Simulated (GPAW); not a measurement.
Two runs on P (puckered monolayer).

The cell holds 4 atoms: 4 P. Cell: a = 4.363 Å, b = 3.278 Å, c = 13.000 Å, α = 90.0°, β = 90.0°, γ = 90.0°. Vacuum lies along c.

```
P
1.0
     4.36276    0.00000    0.00000
     0.00000    3.27805    0.00000
     0.00000    0.00000   13.00000
P
4
Direct
  0.08035 0.00000 0.58136
  0.41965 0.50000 0.58136
  0.58035 0.50000 0.41864
  0.91965 0.00000 0.41864
```

The structure was relaxed with LDA. The runs that relaxed it are not among those shown.

The first (GPAW, one-shot HSE06 on LDA, PAW, 6×8×1 mesh, static) moved the gap on the mesh from 0.58 eV to 1.24 eV.

Q: What gap does the second give (GPAW, one-shot PBE0 on LDA, PAW, 6×8×1 mesh, static)?

1.85 eV, that is +0.61 eV from the first. A hybrid holds a fixed share of exchange, and no screening is computed.

Wall times in the study that this comes from, which may hold more runs than are used here (GPAW, P, 4 atoms, cutoff 450 eV), all on 4 MPI ranks of Arm Neoverse V1, shared host:

| run | level | k-mesh | wall time |
| --- | --- | --- | --- |
| SCF | LDA | 8×10×1 | 14 s |
| hybrid levels | HSE06 on LDA | 6×8×1 | 3.7 s |
| hybrid levels | PBE0 on LDA | 6×8×1 | 3.7 s |

Each time is that of one step. Some steps read the files of earlier runs, which need not all be listed here.

[Paths, hosts, dates, memory and timing lines, banners, echoed tables and standing remarks are left out of the program output.]

[Logs are printed without paths, hosts, clocks, repeated set-up lines and the standing remarks that a program may print on its own settings, such as how far it seeks lower states.]

[Runs of the session that timed out or met a known fault of the program may be left out.]

[Hosts, paths, dates, database ids (printed as entryN), source tags and the programs' standing remarks are cut or masked in the printed files.]
